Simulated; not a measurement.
# Simulated STM of Rh(110)-(1x2)-N, top site, part 2 of 3

Wanted: filled- and empty-state images of Rh(110)-(1x2)-N, top site.

Plane-wave DFT, r2SCAN, built-in PAW (the session's first sound run).

So far. Step 2 (Relaxing the slab): The work function of the upper face is 5.67 eV.

**3. Images and spectra**

This step: plane-wave DFT, r2SCAN, built-in PAW; Tersoff-Hamann images.

In the Tersoff-Hamann model the current follows the density of the states between the Fermi level and the bias, at the tip's place. That density is a faint tail, so the mesh is dense, empty bands are added and converged tightly, and narrow windows give the spectrum.

File input.yaml:

```yaml
crystal:
  lattice:
    - [7.6, 0.0, 0.0]
    - [0.0, 2.6870057685, 0.0]
    - [0.0, 0.0, 24.5461938498]
  atoms:
    - { symbol: Rh, position: [0.0, 0.0, 0.3462858662] }
    - { symbol: Rh, position: [0.5, 0.0, 0.3462858662] }
    - { symbol: Rh, position: [0.25, 0.5, 0.4010195204] }
    - { symbol: Rh, position: [0.75, 0.5, 0.4010195204] }
    - { symbol: Rh, position: [0.0, 0.0, 0.4521601441] }
    - { symbol: Rh, position: [0.5, 0.0, 0.4538352107] }
    - { symbol: Rh, position: [0.2431803719, 0.5, 0.5123888252] }
    - { symbol: Rh, position: [0.7568196281, 0.5, 0.5123888252] }
    - { symbol: Rh, position: [0.0, 0.0, 0.5690614426] }
    - { symbol: Rh, position: [0.5, 0.0, 0.558221817] }
    - { symbol: "N", position: [0.0, 0.0, 0.6352074945] }
kpoints:
  mp_grid: { grid: [8, 22, 1] }
hamiltonian:
  xc: r2scan
scf:
  occupations: { method: fermi_dirac, width: 0.05 }
  convergence: { dr2_threshold: 1.0e-09 }
  n_extra_bands: 23
efield:
  axis: 3
  dipole_correction: true
  ramp_position: 0.97
  ramp_width: 0.06
output:
  band_densities:
    - { e_range: [-0.2, 0] }
    - { e_range: [-0.7, 0] }
    - { e_range: [-1.5, 0] }
    - { e_range: [0, 0.2] }
    - { e_range: [0, 0.7] }
    - { e_range: [0, 1.5] }
    - { e_range: [-2.0, -1.8] }
    - { e_range: [-1.8, -1.6] }
    - { e_range: [-1.6, -1.4] }
    - { e_range: [-1.4, -1.2] }
    - { e_range: [-1.2, -1.0] }
    - { e_range: [-1.0, -0.8] }
    - { e_range: [-0.8, -0.6] }
    - { e_range: [-0.6, -0.4] }
    - { e_range: [-0.4, -0.2] }
    - { e_range: [0.2, 0.4] }
    - { e_range: [0.4, 0.6] }
    - { e_range: [0.6, 0.8] }
    - { e_range: [0.8, 1.0] }
    - { e_range: [1.0, 1.2] }
    - { e_range: [1.2, 1.4] }
    - { e_range: [1.4, 1.6] }
    - { e_range: [1.6, 1.8] }
    - { e_range: [1.8, 2.0] }
  band_residual_tolerance: 0.0001
  dos: { projected: true, e_range: [-5, 4] }
  write_potential: true
  write_density: true
  volumetric_format: npy
```

Started as:

```sh
$ dft run input.yaml --threads 4 --pin off --max-ram 12288MiB --backend cpu --events-out ev --progress --plain --runs-dir out
```

Numbers of over 12 decimals in the logs are rounded to 6 here.

Output:

```text
[...]
Crystal: 11 atoms, lattice volume = 501.264 Å³
Basis set: ecut = 500 eV, 12619 PW (Γ), exchange–correlation on 240×80×720 points (64 copies of the dense FFT grid, shifted against one another)
Bands: 111, of which v1, the nominal top of the filled ones, is band 88 counted from 1 (87 counted from 0)
Symmetry: 4 space group operations
[...]
k-points: 60 of 176
[...]
SCF iter   1: F=—  HF=-64529.380665 eV  |F-HF|=—  |Δ(HF+E_count)|=         —  Δρ=1.26e-2  dr2=2.09e0  dr2_τ=2.00e-1  ethr=1.77e-3  p=-0.093 e·Å  D=-3.35e-2 V/Å  ΔV_dip=0.82 eV  dr2_dipole=3.97e-1  V_vac-E_F(+/−)=5.55/4.73 eV  ⟨swp⟩=7.9  Hψ=29176  notcnv=0  defer=293
[...]
SCF iter  18: F=-64529.449963 eV  HF=-64529.449963 eV  |F-HF|=6.98e-10  |Δ(HF+E_count)|=    0.00e0  Δρ=2.32e-7  dr2=8.65e-10  dr2_τ=2.14e-11  ethr=1.00e-12  p=-0.129 e·Å  D=-4.67e-2 V/Å  ΔV_dip=1.15 eV  dr2_dipole=2.25e-12  V_vac-E_F(+/−)=5.67/4.52 eV  ⟨swp⟩=9.7  Hψ=12535  notcnv=0
SCF 1 converged in 18 iterations: F = -64529.449963 eV  dr2 = 8.65e-10
[...]
NSCF: frozen V_eff on 9 k-points
[...]
SCF converged after 18 iterations
an eigenvalue changed by more than its tolerance at an iteration that met the thresholds in force, so the SCF went on 2 times, its first undamped step at iteration 14: the last check found none over its tolerance
Free energy (F): -64529.449963 eV
[...]
Internal energy: -64529.318331 eV  (E = F + TS)
E sigma→0 (E₀):  -64529.384147 eV
Entropy (-TS):   -0.131633 eV (-11.967 meV/atom)
Fermi energy:    2.580065 eV
Dipole field:    D = -0.046734 V/Å  (p = -0.129460 e·Å, saw-weighted, corrected)
Work function:   Φ+ = 5.6680 eV   Φ− = 4.5208 eV
[...]
--- Band table (eV; the first three rows and the last of 60) ---
  k-point 0: bands = [... 84 lower, 1.8988, 2.3743, 2.3777, 2.6042, 2.6183, 2.7042, 2.9053, 2.9644, ... 19 higher]
  k-point 1: bands = [... 84 lower, 1.9868, 2.2851, 2.3473, 2.4794, 2.5397, 2.6106, 2.7888, 2.9265, ... 19 higher]
  k-point 2: bands = [... 84 lower, 2.0101, 2.0832, 2.2659, 2.2756, 2.4180, 2.4677, 2.6751, 2.7571, ... 19 higher]
  k-point 59: bands = [... 84 lower, 2.6568, 2.8894, 3.0262, 3.2725, 3.2956, 3.4151, 3.4168, 3.5132, ... 19 higher]
--- Band densities, each state counted as filled ---
  window                                       electrons  max residual (eV)  cut levels
  e_range: [-0.2, 0]                            3.568182             4.1e-6           0
  e_range: [-0.7, 0]                           10.977273             4.1e-6           0
  e_range: [-1.5, 0]                           23.443182             4.1e-6           0
  e_range: [0, 0.2]                             2.806818             8.9e-6           0
  e_range: [0, 0.7]                            11.284091             3.6e-5           0
  e_range: [0, 1.5]                            17.295455             3.6e-5           0
  e_range: [-2, -1.8]                           2.920455             2.8e-6           0
  e_range: [-1.8, -1.6]                         2.715909             1.5e-6           0
  e_range: [-1.6, -1.4]                         3.284091             2.6e-6           0
  e_range: [-1.4, -1.2]                         2.977273             1.6e-6           0
  e_range: [-1.2, -1]                           2.750000             1.4e-6           0
  e_range: [-1, -0.8]                           3.125000             1.8e-6           0
  e_range: [-0.8, -0.6]                         3.181818             1.6e-6           0
  e_range: [-0.6, -0.4]                         2.750000             1.6e-6           0
  e_range: [-0.4, -0.2]                         3.397727             2.8e-6           0
  e_range: [0.2, 0.4]                           3.556818             9.3e-6           0
  e_range: [0.4, 0.6]                           2.875000             3.6e-5           0
  e_range: [0.6, 0.8]                           3.636364             2.2e-5           0
  e_range: [0.8, 1]                             2.147727             2.2e-5           0
  e_range: [1, 1.2]                             1.261364             8.0e-6           0
  e_range: [1.2, 1.4]                           0.715909             7.2e-6           0
  e_range: [1.4, 1.6]                           0.772727             9.2e-6           0
  e_range: [1.6, 1.8]                           0.840909             3.4e-5           0
  e_range: [1.8, 2]                             0.829545             1.8e-5           0
```

Elapsed: 4.7 min, on 4 threads of Intel Xeon Platinum 8223CL at 3.00GHz (Skylake/Cascade Lake), shared host; peak memory 5.2 GiB; 18 min of CPU time.

Numbers from this step:

```
energy at zero smearing        : -64529.3841 eV
work function, upper face      : 5.668 eV
work function, lower face      : 4.521 eV
dipole along the normal        : -0.1295 e·Å
decay constant at -0.2 V       : 1.374 Å⁻¹
decay constant at -0.7 V       : 1.395 Å⁻¹
decay constant at -1.5 V       : 1.428 Å⁻¹
decay constant at +0.2 V       : 1.363 Å⁻¹
decay constant at +0.7 V       : 1.349 Å⁻¹
decay constant at +1.5 V       : 1.294 Å⁻¹
step between the vacuum levels : 1.147 eV
```

Tip height over the top atom over a1 and a2. Constant current at the density 5.149e-06 e/Å^3, sample bias +0.7 V.

Ten even steps from '0' (2.62 Å) to '9' (3.29 Å):
```
988876543100000000000134567888
998876543100000000000134567889
998876543100000000000134567889
998876543100000000000134567889
999876543100000000000134567899
999876543100000000000134567899
999887543100000000000134578899
999887543100000000000134578899
999887543100000000000134578899
999887543100000000000134578899
999887543100000000000134578899
999887543100000000000134578899
999887543100000000000134578899
999876543100000000000134567899
999876543100000000000134567899
998876543100000000000134567889
998876543100000000000134567889
998876543100000000000134567889
988876543100000000000134567888
988876543100000000000134567888
```
Columns: a1 from 0 to 0.967; rows upwards: a2 from 0 to 0.95.

Tip height over the top atom over a1 and a2. Constant current at the density 2.950e-09 e/Å^3, sample bias -0.2 V.

Values in Å, 12 rows by 16 columns, each cell a mean:
```
5.19 5.17 5.12 5.04 4.95 4.85 4.75 4.68 4.67 4.71 4.80 4.90 5.00 5.08 5.14 5.18
5.19 5.17 5.12 5.04 4.95 4.85 4.75 4.68 4.67 4.71 4.79 4.90 5.00 5.08 5.14 5.18
5.19 5.17 5.12 5.04 4.95 4.85 4.75 4.68 4.67 4.71 4.79 4.90 5.00 5.08 5.14 5.18
5.19 5.17 5.12 5.04 4.95 4.85 4.75 4.68 4.67 4.71 4.79 4.90 5.00 5.08 5.15 5.18
5.19 5.17 5.12 5.04 4.95 4.85 4.75 4.68 4.66 4.71 4.79 4.90 5.00 5.08 5.15 5.18
5.19 5.17 5.12 5.04 4.95 4.85 4.75 4.68 4.66 4.71 4.79 4.90 5.00 5.08 5.15 5.18
5.19 5.17 5.12 5.04 4.95 4.85 4.75 4.68 4.66 4.71 4.79 4.90 5.00 5.08 5.15 5.18
5.19 5.17 5.12 5.04 4.95 4.85 4.75 4.68 4.66 4.71 4.79 4.90 5.00 5.08 5.15 5.18
5.19 5.17 5.12 5.04 4.95 4.85 4.75 4.68 4.67 4.71 4.79 4.90 5.00 5.08 5.15 5.18
5.19 5.17 5.12 5.04 4.95 4.85 4.75 4.68 4.67 4.71 4.79 4.90 5.00 5.08 5.14 5.18
5.19 5.17 5.12 5.04 4.95 4.85 4.75 4.68 4.67 4.71 4.80 4.90 5.00 5.08 5.14 5.18
5.19 5.17 5.12 5.04 4.95 4.85 4.75 4.68 4.67 4.71 4.80 4.90 5.00 5.08 5.14 5.18
```
Columns: a1 from 0 to 0.967; rows upwards: a2 from 0 to 0.95.

Tip height over the top atom over a1 and a2. Constant current at the density 2.199e-06 e/Å^3, sample bias -0.7 V.

Ten even steps from '0' (2.65 Å) to '9' (3.29 Å):
```
999876532100000000000123567899
999876532100000000000123567899
999876532100000000000123567899
999876532100000000000123567899
999876532100000000000123567899
999876432000000000000023467899
998876432000000000000023467889
998876432000000000000023467889
998876431000000000000013467889
998876431000000000000013467889
998876431000000000000013467889
998876432000000000000023467889
998876432000000000000023467889
999876432000000000000023467899
999876532100000000000123567899
999876532100000000000123567899
999876532100000000000123567899
999876532100000000000123567899
999876532100000000000123567899
999876532100000000000123567899
```
Columns: a1 from 0 to 0.967; rows upwards: a2 from 0 to 0.95.

Tip height over the top atom over a1 and a2. Constant current at the density 8.280e-09 e/Å^3, sample bias -0.7 V.

Ten even steps from '0' (4.76 Å) to '9' (5.19 Å):
```
999987654211000000011245678999
999987654211000000011245678999
999987654211000000011245678999
999887654211000000011245678899
999887653211000000011235678899
999887653211000000011235678899
999887653211000000011235678899
999887653211000000011235678899
999887653211000000011235678899
999887653211000000011235678899
999887653211000000011235678899
999887653211000000011235678899
999887653211000000011235678899
999887653211000000011235678899
999887653211000000011235678899
999887654211000000011245678899
999987654211000000011245678999
999987654211000000011245678999
999987654211000000011245678999
999987654211000000011245678999
```
Columns: a1 from 0 to 0.967; rows upwards: a2 from 0 to 0.95.

Density over a1 and a2. Constant height 5 Å over the top atom, sample bias +0.2 V.

Ten even steps from '_' (1.37 × 1e-9 e/Å³) to '@' (6.16 × 1e-9 e/Å³):
```
@@@@@@%%##**++==--::....______________....::--==++**##%%@@@@
@@@@@@%%##**++==--::....______________....::--==++**##%%@@@@
@@@@@@%%##**++==--::....______________....::--==++**##%%@@@@
@@@@@@%%##**++==--::....______________....::--==++**##%%@@@@
@@@@@@%%##**++==--::....______________....::--==++**##%%@@@@
@@@@@@%%##**++==--::....______________....::--==++**##%%@@@@
@@@@@@%%##**++==--::....______________....::--==++**##%%@@@@
@@@@@@%%##**++==--::....______________....::--==++**##%%@@@@
@@@@@@%%##**++==--::....______________....::--==++**##%%@@@@
@@@@@@%%##**++==--::....______________....::--==++**##%%@@@@
@@@@@@%%##**++==--::....______________....::--==++**##%%@@@@
@@@@@@%%##**++==--::....______________....::--==++**##%%@@@@
@@@@@@%%##**++==--::....______________....::--==++**##%%@@@@
@@@@@@%%##**++==--::....______________....::--==++**##%%@@@@
@@@@@@%%##**++==--::....______________....::--==++**##%%@@@@
@@@@@@%%##**++==--::....______________....::--==++**##%%@@@@
@@@@@@%%##**++==--::....______________....::--==++**##%%@@@@
@@@@@@%%##**++==--::....______________....::--==++**##%%@@@@
@@@@@@%%##**++==--::....______________....::--==++**##%%@@@@
@@@@@@%%##**++==--::....______________....::--==++**##%%@@@@
```
Columns: a1 from 0 to 0.967; rows upwards: a2 from 0 to 0.95.

Local density of states 4 A over the top atom against energy, zero at the Fermi level; values in e/(Å³ eV):

```tsv
energy (eV)	mean over the cell	over N (atom 11)	over Rh (atom 9)
-1.90	1.8e-7	5.1e-7	5.1e-7
-1.70	1.9e-7	5.3e-7	5.3e-7
-1.50	2.1e-7	5.1e-7	5.1e-7
-1.30	2.7e-7	6.5e-7	6.5e-7
-1.10	9.3e-8	2.4e-7	2.4e-7
-0.90	1.1e-7	2.8e-7	2.8e-7
-0.70	2.0e-7	4.4e-7	4.4e-7
-0.50	1.5e-7	3.1e-7	3.1e-7
-0.30	1.9e-7	3.6e-7	3.6e-7
-0.10	2.2e-7	4.2e-7	4.2e-7
0.10	2.6e-7	4.8e-7	4.8e-7
0.30	7.3e-7	1.3e-6	1.3e-6
0.50	3.0e-7	4.5e-7	4.5e-7
0.70	9.1e-7	1.5e-6	1.5e-6
0.90	1.4e-6	2.2e-6	2.2e-6
1.10	1.7e-6	3.3e-6	3.3e-6
1.30	1.3e-6	2.5e-6	2.5e-6
1.50	1.5e-6	2.7e-6	2.7e-6
1.70	3.6e-6	6.2e-6	6.2e-6
1.90	2.9e-6	5.5e-6	5.5e-6
```

States from 0 to 1.5 eV. The planar mean of the window's density by height over the top atom:

```tsv
height over the top atom (Å)	planar mean of the window's density (e/Å³)
1.50	0.00126
1.75	6.1e-4
2.00	3.0e-4
2.25	1.5e-4
2.50	7.5e-5
2.75	3.8e-5
3.00	2.0e-5
3.25	1.0e-5
3.50	5.2e-6
3.75	2.7e-6
4.00	1.4e-6
4.25	7.4e-7
4.50	3.9e-7
4.75	2.1e-7
5.00	1.1e-7
5.25	5.9e-8
5.50	3.2e-8
5.75	1.7e-8
6.00	9.2e-9
6.25	5.0e-9
6.50	2.8e-9
6.75	1.6e-9
7.00	9.2e-10
```

Projected DOS per atom over height of the atomic layer and energy from the Fermi level. Layers: Rh2 Rh2 Rh2 Rh2 Rh2 N from below.

Ten even steps from '0' (0.10 states/eV) to '9' (2.31 states/eV), each cell a mean:
```
000000
000000
000011
000001
000012
000013
000013
334355
777642
975651
964650
955651
845550
935461
744541
977961
878751
555641
684750
453561
365672
268652
```
Columns: height of the atomic layer (Å) from 8.5 to 15.6 (not evenly spaced); rows upwards: energy from the Fermi level (eV) from -4.97 to 3.92.

Band density in the ca plane at fractional y = 0.000, with atoms of Rh and N within 0.2 Å of it.

Values in Å⁻³, 11 rows by 16 columns, each cell a mean:
```
0.01 0.18 0.19 0.01 0.09 0.02 0.01 0.03 0.01 0.01 0.00 0.00 0.00 0.00 0.00 0.00
0.01 0.03 0.01 0.00 0.01 0.00 0.00 0.00 0.00 0.00 0.00 0.00 0.00 0.00 0.00 0.00
0.00 0.00 0.00 0.00 0.00 0.00 0.00 0.00 0.00 0.00 0.00 0.00 0.00 0.00 0.00 0.00
0.00 0.01 0.00 0.00 0.01 0.00 0.00 0.01 0.00 0.00 0.00 0.00 0.00 0.00 0.00 0.00
0.00 0.06 0.06 0.01 0.07 0.02 0.11 0.14 0.01 0.00 0.00 0.00 0.00 0.00 0.00 0.00
0.00 0.10 0.11 0.01 0.11 0.02 0.15 0.22 0.01 0.00 0.00 0.00 0.00 0.00 0.00 0.00
0.00 0.04 0.03 0.00 0.04 0.01 0.05 0.08 0.01 0.00 0.00 0.00 0.00 0.00 0.00 0.00
0.00 0.00 0.00 0.00 0.00 0.00 0.00 0.01 0.00 0.00 0.00 0.00 0.00 0.00 0.00 0.00
0.00 0.01 0.00 0.00 0.00 0.00 0.00 0.00 0.00 0.00 0.00 0.00 0.00 0.00 0.00 0.00
0.01 0.05 0.04 0.00 0.03 0.00 0.00 0.01 0.00 0.00 0.00 0.00 0.00 0.00 0.00 0.00
0.01 0.22 0.24 0.02 0.13 0.04 0.00 0.03 0.01 0.01 0.00 0.00 0.00 0.00 0.00 0.00
```
Columns run along c (16.0 Å, from fractional 0.28 to 0.93 of the cell), rows up along a (7.6 Å). Atoms in or near the plane, at fractional coordinates: Rh at (0.35, 0.00), Rh at (0.35, 0.50), Rh at (0.45, 0.00), Rh at (0.45, 0.50), Rh at (0.57, 0.00), Rh at (0.56, 0.50), N at (0.64, 0.00).

Band density in the ca plane at fractional y = 0.000, with atoms of Rh and N within 0.2 Å of it.

Values in units of 1e-1 Å⁻³, 11 rows by 16 columns, each cell a mean:
```
0.2 3.7 3.8 0.3 2.6 0.5 0.2 1.3 0.3 0.3 0.0 0.0 0.0 0.0 0.0 0.0
0.1 0.6 0.3 0.1 0.4 0.1 0.1 0.2 0.1 0.0 0.0 0.0 0.0 0.0 0.0 0.0
0.0 0.1 0.1 0.1 0.1 0.1 0.1 0.1 0.0 0.0 0.0 0.0 0.0 0.0 0.0 0.0
0.1 0.3 0.2 0.1 0.2 0.1 0.1 0.3 0.1 0.0 0.0 0.0 0.0 0.0 0.0 0.0
0.2 2.9 2.8 0.2 2.0 0.5 2.2 3.3 0.3 0.0 0.0 0.0 0.0 0.0 0.0 0.0
0.3 5.0 5.5 0.3 3.2 0.5 3.7 5.4 0.4 0.0 0.0 0.0 0.0 0.0 0.0 0.0
0.2 1.8 1.5 0.1 1.2 0.3 1.2 1.9 0.2 0.0 0.0 0.0 0.0 0.0 0.0 0.0
0.1 0.2 0.1 0.1 0.1 0.1 0.1 0.2 0.1 0.0 0.0 0.0 0.0 0.0 0.0 0.0
0.0 0.1 0.1 0.1 0.1 0.1 0.1 0.1 0.0 0.0 0.0 0.0 0.0 0.0 0.0 0.0
0.1 1.1 0.9 0.1 0.8 0.2 0.1 0.5 0.1 0.1 0.0 0.0 0.0 0.0 0.0 0.0
0.3 4.5 4.7 0.4 3.4 0.8 0.1 1.2 0.4 0.5 0.0 0.0 0.0 0.0 0.0 0.0
```
Columns run along c (16.0 Å, from fractional 0.28 to 0.93 of the cell), rows up along a (7.6 Å). Atoms in or near the plane, at fractional coordinates: Rh at (0.35, 0.00), Rh at (0.35, 0.50), Rh at (0.45, 0.00), Rh at (0.45, 0.50), Rh at (0.57, 0.00), Rh at (0.56, 0.50), N at (0.64, 0.00).

Band density in the ca plane at fractional y = 0.000, with atoms of Rh and N within 0.2 Å of it.

Ten even steps from '0' (0.0 Å⁻³) to '9' (2.0 Å⁻³), each cell a mean:
```
00025762001252100001310011000000000000000000
00012321000131000001210000000000000000000000
00000100000000000000000000000000000000000000
00000000000000000000000000000000000000000000
00000000000000000000000000000000000000000000
00000000000000000000000000000000000000000000
00000000000000000000000000000000000000000000
00011210000111000011110000000000000000000000
00024651000243100145420000000000000000000000
00136972000163000269621000000000000000000000
00026862000253100267620000000000000000000000
00013431000122000123310000000000000000000000
00000100000000000000000000000000000000000000
00000000000000000000000000000000000000000000
00000000000000000000000000000000000000000000
00000000000000000000000000000000000000000000
00000000000000000000000000000000000000000000
00011210000111000000100000000000000000000000
00024541000252100001310010000000000000000000
00025962001363100000200011000000000000000000
```
Columns run along c (16.0 Å, from fractional 0.28 to 0.93 of the cell), rows up along a (7.6 Å). Atoms in or near the plane, at fractional coordinates: Rh at (0.35, 0.00), Rh at (0.35, 0.50), Rh at (0.45, 0.00), Rh at (0.45, 0.50), Rh at (0.57, 0.00), Rh at (0.56, 0.50), N at (0.64, 0.00).

By hand: a state at energy E under a flat barrier decays with κ = 0.512 √(barrier in eV) Å⁻¹. For the window at +0.2 V the mean barrier is 5.67 − (+0.10) = 5.57 eV, so κ = 1.21 Å⁻¹ for states at the zone centre; the fit gives 1.36 Å⁻¹. It is larger, as for states with momentum along the surface, which decay faster.

Over the biases and setpoints the corrugation runs from 0.42 to 0.90 Å.

(Part 2 of 3 ends here.)

[Logs are printed without paths, hosts, clocks, repeated set-up lines and the standing remarks that a program may print on its own settings, such as how far it seeks lower states.]

[Hosts, paths, dates, database ids (printed as entryN), source tags and the programs' standing remarks are cut or masked in the printed files.]
